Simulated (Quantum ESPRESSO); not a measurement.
# Band extrema and thermoelectric coefficients of AlGaP2 ([001] superlattice of 3 + 3 monolayers, cell built by hand), part 2 of 7

How do electrons and holes move in AlGaP2 ([001] superlattice of 3 + 3 monolayers, cell built by hand)? Find the band edges, their curvature and the transport coefficients against doping.

Quantum ESPRESSO 7.5; DFT PBEsol, scalar-relativistic, plane waves, GBRV ultrasoft pseudopotentials.

So far, gap on the ground-state mesh (eV): step 2 (a first look on a coarse mesh) 1.37.

The structure was built from a prototype and need not be the compound's stable phase.

**3. Relaxing the structure**

Band edges move by tens of meV for each per cent of volume, so cell and ions are relaxed before anything is read from the bands.

relax.in reads:

```
&control
   calculation = 'vc-relax'
   prefix = 'x'
   outdir = './tmp'
   pseudo_dir = './pseudo'
   tprnfor = .true.
   tstress = .true.
   forc_conv_thr = 2.0d-05
   etot_conv_thr = 1.0d-07
   nstep = 40
/
&system
   ibrav = 0
   nat = 12
   ntyp = 3
   ecutwfc = 45.0
   ecutrho = 270.0
   occupations = 'fixed'
   nbnd = 50
/
&electrons
   conv_thr = 1.0d-11
   mixing_beta = 0.7
   electron_maxstep = 100
/
&ions
/
&cell
   press_conv_thr = 0.1
/
ATOMIC_SPECIES
 Ga     69.7230  Ga.upf
 P      30.9738  P.upf
 Al     26.9815  Al.upf
CELL_PARAMETERS angstrom
     3.858682000    0.000000000    0.000000000
     0.000000000    3.858682000    0.000000000
     0.000000000    0.000000000   16.371000000
ATOMIC_POSITIONS crystal
 Ga     0.000000000   0.000000000   0.833333000
 P      0.000000000   0.500000000   0.916667000
 Ga     0.500000000   0.500000000   0.000000000
 P      0.500000000   0.000000000   0.083333000
 Ga     0.000000000   0.000000000   0.166667000
 P      0.000000000   0.500000000   0.250000000
 Al     0.500000000   0.500000000   0.333333000
 P      0.500000000   0.000000000   0.416667000
 Al     0.000000000   0.000000000   0.500000000
 P      0.000000000   0.500000000   0.583333000
 Al     0.500000000   0.500000000   0.666667000
 P      0.500000000   0.000000000   0.750000000
K_POINTS automatic
 6 6 2 0 0 0
```

On the command line:

```sh
> OMP_NUM_THREADS=1 mpirun -n 4 pw.x -nk 4 -in relax.in > relax.out
```

The log of the run:

```text
[banner, memory and clock lines left out]
Program PWSCF v.7.5

     Message from routine setup:
     using ibrav=0 with symmetry is DISCOURAGED, use correct ibrav instead

     G-vector sticks info

     bravais-lattice index     =            0
     lattice parameter (alat)  =       7.2919  a.u.
     unit-cell volume          =    1644.9390 (a.u.)^3
     number of atoms/cell      =           12
     number of atomic types    =            3
     number of electrons       =        96.00
     number of Kohn-Sham states=           50
     kinetic-energy cutoff     =      45.0000  Ry
     charge density cutoff     =     270.0000  Ry
     scf convergence threshold =      1.0E-11
     mixing beta               =       0.7000
     number of iterations used =            8  plain     mixing
     energy convergence thresh.=      1.0E-07
     force convergence thresh. =      2.0E-05
     press convergence thresh. =      1.0E-01
     Exchange-correlation= SLA  PW   PSX  PSC
                           (   1   4  10   8   0   0   0)
     nstep                     =           40

     celldm(1)=   7.291852  celldm(2)=   0.000000  celldm(3)=   0.000000
     celldm(4)=   0.000000  celldm(5)=   0.000000  celldm(6)=   0.000000

     crystal axes: (cart. coord. in units of alat)
               a(1) = (   1.000000   0.000000   0.000000 )
               a(2) = (   0.000000   1.000000   0.000000 )
               a(3) = (   0.000000   0.000000   4.242640 )

     reciprocal axes: (cart. coord. in units 2 pi/alat)
               b(1) = (  1.000000  0.000000  0.000000 )
               b(2) = (  0.000000  1.000000  0.000000 )
               b(3) = (  0.000000  0.000000  0.235702 )

     PseudoPot. # 1 for Ga read from file:
     ./pseudo/Ga.upf
     Pseudo is Ultrasoft + core correction, Zval = 19.0
     Using radial grid of  871 points,  6 beta functions with:
                l(1) =   0
                l(2) =   0
                l(3) =   1
                l(4) =   1
                l(5) =   2
                l(6) =   2
     Q(r) pseudized with  8 coefficients,  rinner =    1.250   1.250   1.250
                                                       1.250   1.250

     PseudoPot. # 2 for P  read from file:
     ./pseudo/P.upf
     Pseudo is Ultrasoft + core correction, Zval =  5.0
     Using radial grid of  903 points,  6 beta functions with:
                l(1) =   0
                l(2) =   0
                l(3) =   1
                l(4) =   1
                l(5) =   2
                l(6) =   2
     Q(r) pseudized with  8 coefficients,  rinner =    1.300   1.300   1.300
                                                       1.300   1.300

     PseudoPot. # 3 for Al read from file:
     ./pseudo/Al.upf
     Pseudo is Ultrasoft + core correction, Zval =  3.0
     Using radial grid of  893 points,  3 beta functions with:
                l(1) =   0
                l(2) =   1
                l(3) =   2
     Q(r) pseudized with  8 coefficients,  rinner =    0.900   0.900   0.900
                                                       0.900   0.900

     atomic species   valence    mass     pseudopotential
     Ga               19.00    69.72300     Ga( 1.00)
     P                 5.00    30.97380     P ( 1.00)
     Al                3.00    26.98150     Al( 1.00)

      8 Sym. Ops. (no inversion) found

   Cartesian axes

     site n.     atom                  positions (alat units)
         1        Ga     tau(   1) = (   0.0000000   0.0000000   3.5355322  )
         2        P      tau(   2) = (   0.0000000   0.5000000   3.8890884  )
         3        Ga     tau(   3) = (   0.5000000   0.5000000   0.0000000  )
         4        P      tau(   4) = (   0.5000000   0.0000000   0.3535519  )
         5        Ga     tau(   5) = (   0.0000000   0.0000000   0.7071081  )
         6        P      tau(   6) = (   0.0000000   0.5000000   1.0606601  )
         7        Al     tau(   7) = (   0.5000000   0.5000000   1.4142120  )
         8        P      tau(   8) = (   0.5000000   0.0000000   1.7677682  )
         9        Al     tau(   9) = (   0.0000000   0.0000000   2.1213202  )
        10        P      tau(  10) = (   0.0000000   0.5000000   2.4748721  )
        11        Al     tau(  11) = (   0.5000000   0.5000000   2.8284283  )
        12        P      tau(  12) = (   0.5000000   0.0000000   3.1819803  )

     number of k points=    20
                       cart. coord. in units 2pi/alat
        k(    1) = (   0.0000000   0.0000000   0.0000000), wk =   0.0277778
        k(    2) = (   0.0000000   0.0000000  -0.1178511), wk =   0.0277778
        k(    3) = (   0.0000000   0.1666667   0.0000000), wk =   0.1111111
        k(    4) = (   0.0000000   0.1666667  -0.1178511), wk =   0.1111111
        k(    5) = (   0.0000000   0.3333333   0.0000000), wk =   0.1111111
        k(    6) = (   0.0000000   0.3333333  -0.1178511), wk =   0.1111111
        k(    7) = (   0.0000000  -0.5000000   0.0000000), wk =   0.0555556
        k(    8) = (   0.0000000  -0.5000000  -0.1178511), wk =   0.0555556
        k(    9) = (   0.1666667   0.1666667   0.0000000), wk =   0.1111111
        k(   10) = (   0.1666667   0.1666667  -0.1178511), wk =   0.1111111
        k(   11) = (   0.1666667   0.3333333   0.0000000), wk =   0.2222222
        k(   12) = (   0.1666667   0.3333333  -0.1178511), wk =   0.2222222
        k(   13) = (   0.1666667  -0.5000000   0.0000000), wk =   0.1111111
        k(   14) = (   0.1666667  -0.5000000  -0.1178511), wk =   0.1111111
        k(   15) = (   0.3333333   0.3333333   0.0000000), wk =   0.1111111
        k(   16) = (   0.3333333   0.3333333  -0.1178511), wk =   0.1111111
[...]
Dense  grid:   123073 G-vectors     FFT dimensions: (  40,  40, 162)

     Smooth grid:    67069 G-vectors     FFT dimensions: (  32,  32, 135)

     Initial potential from superposition of free atoms

     starting charge      92.9920, renormalised to      96.0000
     Starting wfcs are   72 randomized atomic wfcs

     per-process dynamical memory:   143.8 Mb

     Self-consistent Calculation

     iteration #  1     ecut=    45.00 Ry     beta= 0.70
     Davidson diagonalization with overlap
     ethr =  1.00E-02,  avg # of iterations =  5.0

     total energy              =   -1212.60183101 Ry
     estimated scf accuracy    <     170.97951204 Ry

     iteration #  2     ecut=    45.00 Ry     beta= 0.70
     Davidson diagonalization with overlap
     ethr =  1.00E-02,  avg # of iterations = 33.4

     total energy              =   -1122.13138699 Ry
     estimated scf accuracy    <    7626.55633060 Ry

     iteration #  3     ecut=    45.00 Ry     beta= 0.70
[...]
10        P      tau(  10) = (   0.0000000   0.4996298   2.4699136  )
        11        Al     tau(  11) = (   0.4996298   0.4996298   2.8240664  )
        12        P      tau(  12) = (   0.4996298   0.0000000   3.1770977  )

     number of k points=    20
                       cart. coord. in units 2pi/alat
[...]
k(   13) = (   0.1667902  -0.5003705   0.0000000), wk =   0.1111111
        k(   14) = (   0.1667902  -0.5003705  -0.1181770), wk =   0.1111111
        k(   15) = (   0.3335803   0.3335803   0.0000000), wk =   0.1111111
        k(   16) = (   0.3335803   0.3335803  -0.1181770), wk =   0.1111111
        k(   17) = (   0.3335803  -0.5003705   0.0000000), wk =   0.1111111
        k(   18) = (   0.3335803  -0.5003705  -0.1181770), wk =   0.1111111
        k(   19) = (  -0.5003705  -0.5003705   0.0000000), wk =   0.0277778
        k(   20) = (  -0.5003705  -0.5003705  -0.1181770), wk =   0.0277778

     Dense  grid:   122585 G-vectors     FFT dimensions: (  40,  40, 162)

     Smooth grid:    66779 G-vectors     FFT dimensions: (  32,  32, 135)

     Initial potential from superposition of free atoms

     starting charge      92.9920, renormalised to      96.0000
     Starting wfcs are   72 randomized atomic wfcs

     per-process dynamical memory:   143.4 Mb

     Self-consistent Calculation

[...]
c_bands:  1 eigenvalues not converged
     c_bands:  2 eigenvalues not converged
     c_bands:  2 eigenvalues not converged
     c_bands:  3 eigenvalues not converged
[...]
c_bands:  2 eigenvalues not converged
     c_bands:  1 eigenvalues not converged
[...]
negative rho (up, down):  2.197E-06 0.000E+00

[...]
total energy              =   -1358.27290664 Ry
[...]
iteration # 23     ecut=    45.00 Ry     beta= 0.70
     Davidson diagonalization with overlap
     ethr =  2.27E-10,  avg # of iterations =  2.1

     total energy              =   -1358.27290665 Ry
     estimated scf accuracy    <       0.00000003 Ry

     iteration # 24     ecut=    45.00 Ry     beta= 0.70
     Davidson diagonalization with overlap
     ethr =  3.06E-11,  avg # of iterations =  5.1

     total energy              =   -1358.27290667 Ry
     estimated scf accuracy    <          8.0E-10 Ry

     iteration # 25     ecut=    45.00 Ry     beta= 0.70
     Davidson diagonalization with overlap
     ethr =  8.33E-13,  avg # of iterations =  8.5

     total energy              =   -1358.27290667 Ry
     estimated scf accuracy    <          9.2E-10 Ry

     iteration # 26     ecut=    45.00 Ry     beta= 0.70
     Davidson diagonalization with overlap
     ethr =  8.33E-13,  avg # of iterations =  3.7

     total energy              =   -1358.27290667 Ry
     estimated scf accuracy    <          8.5E-12 Ry

     iteration # 27     ecut=    45.00 Ry     beta= 0.70
     Davidson diagonalization with overlap
     ethr =  1.00E-13,  avg # of iterations =  3.4

     total energy              =   -1358.27290667 Ry
     estimated scf accuracy    <          6.8E-12 Ry

     iteration # 28     ecut=    45.00 Ry     beta= 0.70
     Davidson diagonalization with overlap
     ethr =  1.00E-13,  avg # of iterations =  1.1

     total energy              =   -1358.27290667 Ry
     estimated scf accuracy    <          2.9E-12 Ry

     iteration # 29     ecut=    45.00 Ry     beta= 0.70
     Davidson diagonalization with overlap
     ethr =  1.00E-13,  avg # of iterations =  1.0

     total energy              =   -1358.27290667 Ry
     estimated scf accuracy    <          1.7E-13 Ry

     iteration # 30     ecut=    45.00 Ry     beta= 0.70
     Davidson diagonalization with overlap
     ethr =  1.00E-13,  avg # of iterations =  1.0

     End of self-consistent calculation

          k = 0.0000 0.0000 0.0000 (  8297 PWs)   bands (ev):

[...]
k = 0.0000 0.0000-0.1182 (  8362 PWs)   bands (ev):

[...]
k =-0.0000 0.1668 0.0000 (  8351 PWs)   bands (ev):

[...]
k =-0.0000 0.1668-0.1182 (  8326 PWs)   bands (ev):

[...]
k =-0.0000 0.3336 0.0000 (  8370 PWs)   bands (ev):

[...]
k =-0.0000 0.3336-0.1182 (  8360 PWs)   bands (ev):

[...]
k = 0.0000-0.5004 0.0000 (  8356 PWs)   bands (ev):

[...]
k = 0.0000-0.5004-0.1182 (  8384 PWs)   bands (ev):

[...]
k = 0.1668 0.1668 0.0000 (  8323 PWs)   bands (ev):

[...]
k = 0.1668 0.1668-0.1182 (  8338 PWs)   bands (ev):

[...]
k = 0.1668 0.3336 0.0000 (  8351 PWs)   bands (ev):

[...]
k = 0.1668 0.3336-0.1182 (  8378 PWs)   bands (ev):

[...]
k = 0.1668-0.5004 0.0000 (  8384 PWs)   bands (ev):

[...]
9.0554   9.2767

          k = 0.1668-0.5004-0.1182 (  8380 PWs)   bands (ev):

[...]
9.2881   9.3516

          k = 0.3336 0.3336 0.0000 (  8329 PWs)   bands (ev):

[...]
8.2142   8.8290

          k = 0.3336 0.3336-0.1182 (  8316 PWs)   bands (ev):

[...]
8.7244   8.7421

          k = 0.3336-0.5004 0.0000 (  8352 PWs)   bands (ev):

[...]
8.3858   8.4202

          k = 0.3336-0.5004-0.1182 (  8348 PWs)   bands (ev):

[...]
8.2043   8.3100

          k =-0.5004-0.5004 0.0000 (  8328 PWs)   bands (ev):

[...]
-0.1164   0.8413   0.9184   1.0239   3.0642   3.1235   3.1413   3.1832
     3.2550   3.2550   3.3431   3.3431   3.8950   3.9044   3.9044   3.9174
     7.7703   7.7703

          k =-0.5004-0.5004-0.1182 (  8312 PWs)   bands (ev):

   -87.3080 -87.3080 -87.3069 -87.3069 -87.3042 -87.3042 -87.2881 -87.2856
   -87.2856  -8.0534  -8.0534  -7.9793  -7.9793  -7.8847  -7.8847  -7.8841
    -7.8817  -7.8737  -7.8730  -7.8615  -7.8574  -7.8393  -7.8253  -7.8142
    -3.0658  -3.0658  -2.9875  -2.9875  -2.9068  -2.9068  -0.2239  -0.1733
    -0.1227   0.8260   0.9241   1.0446   2.8548   2.9269   3.1354   3.1354
     3.5780   3.6190   3.6292   3.6508   3.6508   3.6784   3.7010   3.7010
     8.1504   8.1504

     highest occupied, lowest unoccupied level (ev):     6.3598    7.7238

!    total energy              =   -1358.27290667 Ry
     estimated scf accuracy    <          7.6E-14 Ry

     The total energy is the sum of the following terms:
     one-electron contribution =   -1971.54138364 Ry
     hartree contribution      =    1019.32802379 Ry
     xc contribution           =    -192.15548743 Ry
     ewald contribution        =    -213.90405939 Ry

     convergence has been achieved in  30 iterations

     Forces acting on atoms (cartesian axes, Ry/au):

[...]
atom    5 type  1   force =     0.00000000    0.00000000   -0.00000069
     atom    6 type  2   force =     0.00000000    0.00000000   -0.00001726
     atom    7 type  3   force =     0.00000000    0.00000000    0.00000746
     atom    8 type  2   force =     0.00000000    0.00000000    0.00001695
     atom    9 type  3   force =     0.00000000    0.00000000    0.00000000
     atom   10 type  2   force =     0.00000000    0.00000000   -0.00001695
     atom   11 type  3   force =     0.00000000    0.00000000   -0.00000746
     atom   12 type  2   force =     0.00000000    0.00000000    0.00001726

     Total force =     0.000038     Total SCF correction =     0.000002

     Computing stress (Cartesian axis) and pressure

          total   stress  (Ry/bohr**3)                   (kbar)     P=       -0.03
  -0.00000012  -0.00000000   0.00000000           -0.02       -0.00        0.00
  -0.00000000  -0.00000012   0.00000000           -0.00       -0.02        0.00
   0.00000000   0.00000000  -0.00000028            0.00        0.00       -0.04

     XML data file, charge density, pseudopotentials, collected wavefunctions
```

Run time: 32 min. Hardware: 4 MPI ranks of Arm Neoverse N1, shared host; peak memory 0.3 GiB.

Step by step:

| step | energy less that of the first step (eV) | largest force (eV/Å) | volume (Å³) |
| --- | --- | --- | --- |
| 1 | 0.0000 | 0.0417 | 243.75 |
| 2 | -0.0010 | 0.0357 | 243.31 |
| 3 | -0.0017 | 0.0329 | 242.71 |
| 4 | -0.0019 | 0.0307 | 242.52 |
| 5 | -0.0022 | 0.0246 | 242.39 |
| 6 | -0.0026 | 0.0136 | 242.38 |
| 7 | -0.0028 | 0.0047 | 242.55 |
| 8 | -0.0029 | 0.0031 | 242.69 |
| 9 | -0.0029 | 0.0026 | 242.77 |
| 10 | -0.0029 | 0.0020 | 242.80 |
| 11 | -0.0030 | 0.0026 | 242.79 |
| 12 | -0.0030 | 0.0018 | 242.75 |
| 13 | -0.0030 | 0.0009 | 242.73 |
| 14 | -0.0030 | 0.0004 | 242.72 |
| 15 | -0.0016 | 0.0004 | 242.72 |

| conventional cell, symmetrised | before | after | change |
| --- | --- | --- | --- |
| a (Å) | 3.859 | 3.856 | -0.1 % |
| b (Å) | 3.859 | 3.856 | -0.1 % |
| c (Å) | 16.371 | 16.326 | -0.3 % |
| volume (Å³/atom) | 20.31 | 20.23 | -0.4 % |

The atoms that moved most (Å, as changes of fractional coordinates times the final cell):

| atom | dx | dy | dz | length |
| --- | --- | --- | --- | --- |
| P6 | 0.000 | 0.000 | -0.015 | 0.015 |
| P12 | 0.000 | 0.000 | 0.015 | 0.015 |
| Ga5 | 0.000 | 0.000 | -0.014 | 0.014 |
| Ga1 | 0.000 | 0.000 | 0.014 | 0.014 |
| Al11 | 0.000 | 0.000 | 0.013 | 0.013 |
| Al7 | 0.000 | 0.000 | -0.013 | 0.013 |
| P4 | 0.000 | 0.000 | -0.007 | 0.007 |
| P2 | 0.000 | 0.000 | 0.007 | 0.007 |

Numbers from this step:

| Property | Result |
| --- | --- |
| free energy | -18480.2443 eV |
| energy per atom | -1540.0204 eV |
| volume per atom | 20.23 Å³ |
| pressure | -0.002667 GPa |
| gap on the ground-state mesh | 1.364 eV |

The cell shrank by 0.4 % in volume. From the first step to the last the energy fell by 0.002 eV, and the largest move was 0.015 Å (P6 and 1 other atom alike).

(Continued in part 3 of 7.)

[Launcher and loader lines and one remark on files are left out of these logs.]

[Logs are printed without paths, hosts, clocks, repeated set-up lines and the standing remarks that a program may print on its own settings, such as how far it seeks lower states.]

[Hosts, paths, dates, database ids (printed as entryN), source tags and the programs' standing remarks are cut or masked in the printed files.]
